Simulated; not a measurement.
# GePt (model cell, started as wurtzite): phonon inputs changed, part 2 of 2

Which inputs matter for the phonons of GePt (model cell, started as wurtzite), and which break the run?

DFT PBE, scalar-relativistic, plane waves, PAW.

So far, highest frequency on the path or at a solved wavevector (cm⁻¹): step 3 (phonons on a q mesh) 223.

The structure was built from a prototype and need not be the compound's stable phase.

## 4. Test: SCF threshold 0.001 eV

The change under test: SCF threshold 0.001 eV. Left out, the threshold of a response run is 1e-10 eV or tighter, since second derivatives need a tighter ground state than energies do; the typed value is looser. Against the base run the input also has a cap on SCF iterations.

Contents of input.yaml:

```yaml
crystal:
  lattice:
    - [3.9283139825, 2.8143e-06, 0.0]
    - [-1.9641594285, 3.4020182958, 0.0]
    - [0.0, 0.0, 6.680801802]
  atoms:
    - { symbol: Pt, position: [0.3333333333, 0.6666666667, 0.0037945852] }
    - { symbol: Pt, position: [0.6666666667, 0.3333333333, 0.5037945852] }
    - { symbol: Ge, position: [0.3333333333, 0.6666666667, 0.3712054148] }
    - { symbol: Ge, position: [0.6666666667, 0.3333333333, 0.8712054148] }
kpoints:
  mp_grid: { grid: [12, 12, 6] }
hamiltonian:
  xc: pbe
scf:
  occupations: { method: methfessel_paxton, width: 0.2 }
  max_iter: 70
  convergence: { dr2_threshold: 0.001 }
output:
  eigenvalues: true
phonons:
  method: dfpt
  qmesh: [2, 2, 2]
  temperatures: { t_max: 1000, t_step: 50 }
  qpath:
    path:
      - [[0.0, 0.0, 0.0], [0.5, 0.0, 0.0], [0.33333333, 0.33333333, 0.0], [0.0, 0.0, 0.0], [0.0, 0.0, 0.5], [0.5, 0.0, 0.5], [0.33333333, 0.33333333, 0.5], [0.0, 0.0, 0.5]]
      - [[0.5, 0.0, 0.5], [0.5, 0.0, 0.0]]
      - [[0.33333333, 0.33333333, 0.5], [0.33333333, 0.33333333, 0.0]]
    npoints: 10
```

Launch:

```bash
dft run input.yaml --threads 4 --pin off --max-ram 7168MiB --backend cpu --events-out ev --progress --plain --runs-dir out
```

Numbers of over 12 decimals in the logs are rounded to 6 here.

The log of the run:

```text
Warning: phonons: the dynamical matrix that this run interpolates holds no multipole term above the dipole-dipole one, and a site of this crystal is no centre of inversion, so its interpolated transverse optical and acoustic branches and sound speeds can stay off near Gamma, and the density of states and the thermodynamics with them. What a run solves at a wave vector of phonons.qpoints, Gamma apart, where the deck admits one, is free of this, and under fd what a larger phonons.supercell samples
Engine: dft, aarch64-unknown-linux-gnu
Pseudopotentials: kind: paw
Pseudopotential: Pt, paw, valence charge 18, recommended cutoff 420 eV (normal), Pt.paw
Pseudopotential: Ge, paw, valence charge 14, recommended cutoff 420 eV (normal), Ge.paw
Functional definition: PBE
  parameter kappa = 0.804
  parameter beta = 0.066725
  exchange = pbe_x(kappa = kappa, mu = beta*pi^2/3)
  correlation = pbe_c(beta = beta)
Crystal: 4 atoms, lattice volume = 89.284 Å³
Basis set: ecut = 420 eV, 1763 PW (Γ), exchange–correlation on 54×54×96 points (8 copies of the dense FFT grid, shifted against one another)
Bands: 39, of which v1, the nominal top of the filled ones, is band 32 counted from 1 (31 counted from 0)
Symmetry: 12 space group operations
k-points: 76 of 864 (time reversal used)
Non-local potential: Pt, projectors of the file, l = 0: 3, l = 1: 2, l = 2: 2, l = 3: 1
Non-local potential: Ge, projectors of the file, l = 0: 2, l = 1: 2, l = 2: 3, l = 3: 1
PAW form: soft (Blöchl's): semilocal exchange-correlation on the pseudo side does not see the compensation charge
PAW one-centre angular grid: Pt, 590 points (default); XC on 64 Gauss nodes
PAW one-centre angular grid: Ge, 590 points (default); XC on 64 Gauss nodes
Initial density: superposition of atomic densities (neutral atoms: chi_scale 0, normalization atom), corrected by the library's trained network
Initial wavefunctions: pseudopotential atomic-orbital guess
Functional: x = pbe(κ = 0.804, μ = 0.219515), c = pbe(β = 0.066725)
SCF iter   1: F=—  HF=-33636.782106 eV  |F-HF|=—  |Δ(HF+E_count)|=         —  Δρ=2.43e-3  dr2=1.54e-3  ethr=1.77e-3  ⟨swp⟩=5.2  Hψ=10506  notcnv=0
preconditioner: auto → LDOS  [metal: Δε(μ)=0.018 eV  Ē_g=16.702 eV  σ=0.200 eV  W_gap=0.08  n_scr=22 (ndim 8)  ℏωp=27.2 eV  f_vac=0.047  D(μ)=1.47/eV (n_scr^D=2)  β→1.0]
SCF iter   2: F=—  HF=-33636.784613 eV  |F-HF|=—  |Δ(HF+E_count)|=   2.51e-3  S|Δr|=    0.00e0  Δρ=5.50e-4  dr2=3.47e-4  ethr=2.41e-6  ⟨swp⟩=2.8  Hψ=6439  notcnv=0
SCF iter   3: F=—  HF=-33636.784566 eV  |F-HF|=—  |Δ(HF+E_count)|=   4.71e-5  S|Δr|=    0.00e0  Δρ=3.12e-4  dr2=1.27e-4  ethr=5.42e-7  ⟨swp⟩=12.3  Hψ=25435  notcnv=0
SCF iter   4: F=-33636.784524 eV  HF=-33636.784531 eV  |F-HF|=6.73e-6  |Δ(HF+E_count)|=   3.57e-5  S|Δr|=    0.00e0  Δρ=8.33e-5  dr2=9.10e-6  ethr=1.98e-7  ⟨swp⟩=10.0  Hψ=23049  notcnv=0
SCF 1 converged in 4 iterations: F = -33636.784524 eV  dr2 = 9.10e-6
[...]
SCF 2 converged in 2 iterations: F = -33636.784524 eV  dr2 = 7.64e-6
[...]
phonons: the bands overlap, so this run is a metal and interpolates without the dipole-dipole term. If the crystal is really an insulator or semiconductor, its LO-TO splitting is missing
NSCF: frozen V_eff on 76 k-points
WARN: eigensolver did not converge (k=3): 1 band(s) unlocked after 20 sweeps at ethr=1.84e-12 eV (storage-precision floor; scheduled 1.00e-12 eV) (lowest unlocked band 38, counted from 0; max residual 5.38e-6 eV among the unlocked bands, 5.38e-6 eV over every band; other slots of this pass that fall short are told together in one closing line; warning suppressed until the next SCF loop or pass starts)
NSCF: frozen V_eff on 436 k-points
DFPT response loops at q = (0, 0, 0) (fractional): preconditioner auto → Kerker (q_TF=auto, 2.581 Å⁻¹) (partly filled bands, converged f_vac=0.045); β = 1.00, the filter's whole step (`scf.mixing.beta` (0.50) is not read by the response loops under this deck's `scf.mixing.preconditioner`; to damp them name `kerker` or `kerker_dos`, under which they read `scf.mixing.beta`, and type it under 1.00, their step now; both keys bind the ground state too); Broyden in place of MSR1
NSCF: frozen V_eff on 872 k-points
DFPT response loops at q = (0, 0, -0.5) (fractional): mixed as the last ones told, above
NSCF: frozen V_eff on 872 k-points
DFPT response loops at q = (0, -0.5, 0) (fractional): mixed as the last ones told, above
NSCF: frozen V_eff on 872 k-points
DFPT response loops at q = (0, -0.5, -0.5) (fractional): mixed as the last ones told, above
```

Wall time 9.3 min (4 threads of Arm Neoverse V1, shared host); peak memory 3.3 GiB.

The run was cut off at its time limit.

The program's message: “Warning: rende”

The fault put into the input: an SCF threshold too loose for phonons.

## 5. Test: Fermi-Dirac smearing 0.025 eV

The change under test: Fermi-Dirac smearing 0.025 eV. Smearing changes how the states near the Fermi level or the gap screen a displacement.

Edit input.yaml of step 4 so:

```diff
@@ -15,5 +15,3 @@
 scf:
-  occupations: { method: methfessel_paxton, width: 0.2 }
-  max_iter: 70
-  convergence: { dr2_threshold: 0.001 }
+  occupations: { method: fermi_dirac, width: 0.025 }
 output:
```

The log of the run:

```text
Warning: phonons: the dynamical matrix that this run interpolates holds no multipole term above the dipole-dipole one, and a site of this crystal is no centre of inversion, so its interpolated transverse optical and acoustic branches and sound speeds can stay off near Gamma, and the density of states and the thermodynamics with them. What a run solves at a wave vector of phonons.qpoints, Gamma apart, where the deck admits one, is free of this, and under fd what a larger phonons.supercell samples
Engine: dft, aarch64-unknown-linux-gnu
Pseudopotentials: kind: paw
Pseudopotential: Pt, paw, valence charge 18, recommended cutoff 420 eV (normal), Pt.paw
Pseudopotential: Ge, paw, valence charge 14, recommended cutoff 420 eV (normal), Ge.paw
Functional definition: PBE
  parameter kappa = 0.804
  parameter beta = 0.066725
  exchange = pbe_x(kappa = kappa, mu = beta*pi^2/3)
  correlation = pbe_c(beta = beta)
Crystal: 4 atoms, lattice volume = 89.284 Å³
Basis set: ecut = 420 eV, 1763 PW (Γ), exchange–correlation on 54×54×96 points (8 copies of the dense FFT grid, shifted against one another)
Bands: 39, of which v1, the nominal top of the filled ones, is band 32 counted from 1 (31 counted from 0)
Symmetry: 12 space group operations
k-points: 76 of 864 (time reversal used)
Non-local potential: Pt, projectors of the file, l = 0: 3, l = 1: 2, l = 2: 2, l = 3: 1
Non-local potential: Ge, projectors of the file, l = 0: 2, l = 1: 2, l = 2: 3, l = 3: 1
PAW form: soft (Blöchl's): semilocal exchange-correlation on the pseudo side does not see the compensation charge
PAW one-centre angular grid: Pt, 590 points (default); XC on 64 Gauss nodes
PAW one-centre angular grid: Ge, 590 points (default); XC on 64 Gauss nodes
Initial density: superposition of atomic densities (neutral atoms: chi_scale 0, normalization atom), corrected by the library's trained network
Initial wavefunctions: pseudopotential atomic-orbital guess
Functional: x = pbe(κ = 0.804, μ = 0.219515), c = pbe(β = 0.066725)
SCF iter   1: F=—  HF=-33636.783519 eV  |F-HF|=—  |Δ(HF+E_count)|=         —  Δρ=2.46e-3  dr2=1.61e-3  ethr=1.77e-3  ⟨swp⟩=6.3  Hψ=10837  notcnv=0
preconditioner: auto → LDOS  [metal: Δε(μ)=0.015 eV  Ē_g=16.701 eV  σ=0.025 eV  W_gap=0.15  n_scr=22 (ndim 8)  ℏωp=27.2 eV  f_vac=0.047  D(μ)=1.56/eV (n_scr^D=2)  β→1.0]
SCF iter   2: F=—  HF=-33636.785881 eV  |F-HF|=—  |Δ(HF+E_count)|=   2.36e-3  Δρ=6.22e-4  dr2=4.65e-4  ethr=2.52e-6  ⟨swp⟩=2.7  Hψ=6792  notcnv=0  defer=135
SCF iter   3: F=—  HF=-33636.785804 eV  |F-HF|=—  |Δ(HF+E_count)|=   7.72e-5  Δρ=3.46e-4  dr2=1.45e-4  ethr=7.27e-7  ⟨swp⟩=2.0  Hψ=4981  notcnv=0  defer=135
SCF iter   4: F=—  HF=-33636.785766 eV  |F-HF|=—  |Δ(HF+E_count)|=   3.73e-5  Δρ=9.41e-5  dr2=1.14e-5  ethr=2.26e-7  ⟨swp⟩=2.0  Hψ=3737  notcnv=0  defer=135
SCF iter   5: F=—  HF=-33636.785766 eV  |F-HF|=—  |Δ(HF+E_count)|=   2.77e-7  Δρ=2.47e-5  dr2=7.01e-7  ethr=1.77e-8  ⟨swp⟩=2.2  Hψ=4152  notcnv=0  defer=135
SCF iter   6: F=—  HF=-33636.785768 eV  |F-HF|=—  |Δ(HF+E_count)|=   2.50e-6  Δρ=3.94e-6  dr2=1.46e-8  ethr=1.09e-9  ⟨swp⟩=2.8  Hψ=4849  notcnv=0  defer=135
SCF iter   7: F=—  HF=-33636.785768 eV  |F-HF|=—  |Δ(HF+E_count)|=   1.05e-8  Δρ=1.52e-6  dr2=1.58e-9  ethr=2.28e-11  ⟨swp⟩=2.0  Hψ=4653  notcnv=0  defer=135
SCF iter   8: F=—  HF=-33636.785768 eV  |F-HF|=—  |Δ(HF+E_count)|=   1.19e-9  Δρ=2.89e-7  dr2=5.50e-11  ethr=2.46e-12  ⟨swp⟩=2.0  Hψ=4643  notcnv=0  defer=135
SCF iter   9: F=—  HF=-33636.785768 eV  |F-HF|=—  |Δ(HF+E_count)|=  4.37e-11  Δρ=1.45e-7  dr2=2.65e-11  ethr=1.00e-12  ⟨swp⟩=10.5  Hψ=13651  notcnv=0
SCF iter  10: F=-33636.785768 eV  HF=-33636.785768 eV  |F-HF|=7.28e-12  |Δ(HF+E_count)|=  7.28e-12  Δρ=3.09e-8  dr2=6.35e-13  ethr=1.00e-12  ⟨swp⟩=4.0  Hψ=12015  notcnv=0
SCF 1 converged in 10 iterations: F = -33636.785768 eV  dr2 = 6.35e-13
[...]
eigensolver tolerance schedule: the retry pair's looser diagonalisation over-reported the residual by 990016.15 of it (diagonalisation noise at an unbounded share of the residual, at the tolerance the schedule requests for it); recorded, not acted on — ethr = c·dr2/N_el stays at c = 1.0e-1
[...]
SCF 2 converged in 6 iterations: F = -33636.785768 eV  dr2 = 1.23e-13
phonons: the bands overlap, so this run is a metal and interpolates without the dipole-dipole term. If the crystal is really an insulator or semiconductor, its LO-TO splitting is missing
NSCF: frozen V_eff on 76 k-points
WARN: eigensolver did not converge (k=3): 1 band(s) unlocked after 20 sweeps at ethr=1.84e-12 eV (storage-precision floor; scheduled 1.00e-12 eV) (lowest unlocked band 38, counted from 0; max residual 5.49e-6 eV among the unlocked bands, 5.49e-6 eV over every band; other slots of this pass that fall short are told together in one closing line; warning suppressed until the next SCF loop or pass starts)
NSCF: frozen V_eff on 436 k-points
DFPT response loops at q = (0, 0, 0) (fractional): preconditioner auto → Kerker (q_TF=auto, 2.581 Å⁻¹) (partly filled bands, converged f_vac=0.045); β = 1.00, the filter's whole step (`scf.mixing.beta` (0.50) is not read by the response loops under this deck's `scf.mixing.preconditioner`; to damp them name `kerker` or `kerker_dos`, under which they read `scf.mixing.beta`, and type it under 1.00, their step now; both keys bind the ground state too); Broyden in place of MSR1
NSCF: frozen V_eff on 872 k-points
DFPT response loops at q = (0, 0, -0.5) (fractional): mixed as the last ones told, above
```

Run time: 3.7 min. Hardware: 4 threads; peak memory 3.3 GiB.

The run was cut off at the time limit after its SCF cycle had converged; no result of it is taken.

The program's message: “Warning: rende”

## 6. Test: a typed displacement of 0.03 Å

The change under test: a typed displacement of 0.03 Å. A short step drowns in force noise and a long one picks up anharmonic terms. Against the base run the input also has finite displacements, to which this key belongs, in place of linear response, in the unit cell.

input.yaml, the sections that differ from step 5:

```yaml
scf:
  occupations: { method: methfessel_paxton, width: 0.2 }
phonons:
  method: fd
  supercell: [1, 1, 1]
  amplitude: 0.03
# crystal, kpoints, hamiltonian, output: as in step 5
```

The log of the run:

```text
[...]
Crystal: 4 atoms, lattice volume = 89.284 Å³
Basis set: ecut = 420 eV, 1763 PW (Γ), exchange–correlation on 54×54×90 points (8 copies of the dense FFT grid, shifted against one another)
Bands: 39, of which v1, the nominal top of the filled ones, is band 32 counted from 1 (31 counted from 0)
Symmetry: 12 space group operations
k-points: 76 of 864 (time reversal used)
[...]
SCF iter   1: F=—  HF=-33636.782154 eV  |F-HF|=—  |Δ(HF+E_count)|=         —  Δρ=2.43e-3  dr2=1.54e-3  ethr=1.77e-3  ⟨swp⟩=5.2  Hψ=10506  notcnv=0
[...]
SCF iter   8: F=-33636.784528 eV  HF=-33636.784528 eV  |F-HF|=7.28e-12  |Δ(HF+E_count)|=   1.14e-9  S|Δr|=    0.00e0  Δρ=2.78e-7  dr2=4.30e-11  ethr=1.56e-12  ⟨swp⟩=8.1  Hψ=11383  notcnv=0
SCF 1 converged in 8 iterations: F = -33636.784528 eV  dr2 = 4.30e-11
[...]
Symmetry: 2 space group operations
k-points: 242 of 864 (time reversal used)
[...]
SCF iter   8: F=-33636.780232 eV  HF=-33636.780232 eV  |F-HF|=3.64e-11  |Δ(HF+E_count)|=  5.24e-10  S|Δr|=    0.00e0  Δρ=2.67e-7  dr2=4.79e-11  ethr=1.00e-12  ⟨swp⟩=4.0  Hψ=31808  notcnv=0
SCF 2 converged in 8 iterations: F = -33636.780232 eV  dr2 = 4.79e-11
[...]
SCF iter   6: F=-33636.780224 eV  HF=-33636.780224 eV  |F-HF|=2.91e-11  |Δ(HF+E_count)|=  3.42e-10  S|Δr|=    0.00e0  Δρ=2.92e-7  dr2=8.62e-11  ethr=1.00e-12  ⟨swp⟩=2.6  Hψ=37422  notcnv=0
SCF 3 converged in 6 iterations: F = -33636.780224 eV  dr2 = 8.62e-11
[...]
SCF iter   8: F=-33636.780281 eV  HF=-33636.780281 eV  |F-HF|=7.28e-11  |Δ(HF+E_count)|=  3.49e-10  S|Δr|=    0.00e0  Δρ=2.63e-7  dr2=4.32e-11  ethr=1.00e-12  ⟨swp⟩=4.0  Hψ=31813  notcnv=0
SCF 4 converged in 8 iterations: F = -33636.780281 eV  dr2 = 4.32e-11
[...]
SCF iter   7: F=-33636.780555 eV  HF=-33636.780555 eV  |F-HF|=7.28e-12  |Δ(HF+E_count)|=  7.28e-12  S|Δr|=    0.00e0  Δρ=7.38e-8  dr2=5.69e-12  ethr=1.00e-12  ⟨swp⟩=4.0  Hψ=29102  notcnv=0
SCF 5 converged in 7 iterations: F = -33636.780555 eV  dr2 = 5.69e-12
SCF converged after 8 iterations
[...]
Free energy (F): -33636.784528 eV
[...]
Internal energy: -33636.783991 eV  (E = F + TS)
E sigma→0 (E₀):  -33636.784394 eV
Entropy (-TS):   -0.000536 eV (-0.134 meV/atom)
Fermi energy:    11.310275 eV
[...]
--- Forces (eV/Å), atoms counted from 1 ---
  atom   1  Pt    -0.00000000    -0.00000000    -0.00043793
  atom   2  Pt     0.00000000     0.00000000    -0.00043793
  atom   3  Ge     0.00000000     0.00000000     0.00043831
  atom   4  Ge    -0.00000000    -0.00000000     0.00043831
  max |Σ_I F_I| component: 7.51e-7 eV/Å
--- Band table (eV; the first three rows and the last of 76) ---
  k-point 0: bands = [... 28 lower, 8.6006, 8.6006, 8.8891, 14.6499, 14.6499, 15.6531, 16.4842, 16.8423, ... 3 higher]
  k-point 1: bands = [... 28 lower, 8.5859, 8.5859, 9.3560, 14.7570, 14.7570, 14.8329, 16.7830, 16.7830, ... 3 higher]
  k-point 2: bands = [... 28 lower, 8.5367, 8.5367, 10.4649, 13.4245, 15.0725, 15.0725, 16.1861, 16.1861, ... 3 higher]
  k-point 75: bands = [... 28 lower, 8.8407, 8.8407, 9.8261, 9.8261, 10.9516, 10.9516, 13.2772, 13.2772, ... 3 higher]
--- Phonons: 4 displaced members + reference (amplitude 0.03 Å, Σ member SCF iterations 29) ---
  symmetry images taken by strict's conditions (phonons.symmetry_images: auto; settled by no image being taken that strict refuses)
  ASR residual: 1.052e-2 → 0.000e0 eV/Å²; symmetrization residual: 1.047e-2 eV/Å²
  largest component of a force at the reference: 4.4e-4 eV/Å
  ASR residual per site (eV/Å²): 1.04e-2 1.04e-2 1.05e-2 1.05e-2
[...]
zero-point energy: 0.105268 eV/cell   skipped modes (ω ≤ 0): 3   left out of the sums: 8.57e-5 of the cell's modes: C_V's classical limit lies that fraction below 3 k_B per atom; for a crystal, a wire or a layer, F and S can be off by more, and a phonons.interpolated_qmesh denser along its periods is the remedy for the sampling
```

Wall time 78 s (4 threads); peak memory 0.9 GiB.

This step gave:

| Property | Result |
| --- | --- |
| sum-rule residual before enforcement | 0.01052 eV/Å² |
| lowest optical zone-centre mode | 10.61 cm⁻¹ |

Patterns of degenerate modes are one choice out of their space. The modes at Γ (shares of kinetic energy by element, %):

```tsv
mode	frequency (cm⁻¹)	symmetry	Pt %	Ge %
1	0.0	acoustic	73	27
2	0.0	acoustic	73	27
3	0.0	acoustic	73	27
4	10.6	E2	71	29
5	10.6	E2	71	29
6	113.3	B1	92	8
7	203.1	B1	8	92
8	209.9	E2	29	71
9	209.9	E2	29	71
10	216.1	E1	27	73
11	216.1	E1	27	73
12	222.0	A1	27	73
```

With finite displacements and a typed displacement of 0.03 Å in place of linear response, the modes at Γ move by up to 0.4 cm⁻¹.

## 7. What came out

* highest optical mode at the zone centre (no LO-TO term), base: 222 cm⁻¹
* lowest optical zone-centre mode, base: 11.0 cm⁻¹
* highest optical mode at the zone centre (no LO-TO term), a typed displacement of 0.03 Å: 222 cm⁻¹
* lowest optical zone-centre mode, a typed displacement of 0.03 Å: 10.6 cm⁻¹

With SCF threshold 0.001 eV the run was stopped at its time limit after 559 s, which says nothing on the setting. With Fermi-Dirac smearing 0.025 eV the run was stopped at its time limit after 222 s, which says nothing on the setting. With finite displacements and a typed displacement of 0.03 Å in place of linear response, the modes at Γ move by up to 0.4 cm⁻¹. The base run itself has imaginary modes: it ran to its end, but the structure is not a minimum. The q mesh stands for a supercell only 7.9 Å across, so branches between the solved wavevectors are rough. With no gap, or one that is small against the smearing, the frequencies hang on the k mesh and the smearing, most of all near Kohn anomalies. An optical mode within 15 cm⁻¹ of zero is at the mercy of small errors in the force constants, and even its sign is uncertain. Spin-orbit coupling is left out, which can matter for the heavy elements here. A phonon run warned that its eigensolver left some bands unconverged in a pass. The starting cell was built on a prototype and not taken from a measurement, so the phase need not exist. These are harmonic frequencies at zero temperature: anharmonic shifts, linewidths and thermal expansion are left out.

[Logs are printed without paths, hosts, clocks, repeated set-up lines and the standing remarks that a program may print on its own settings, such as how far it seeks lower states.]

[Hosts, paths, dates, database ids (printed as entryN), source tags and the programs' standing remarks are cut or masked in the printed files.]
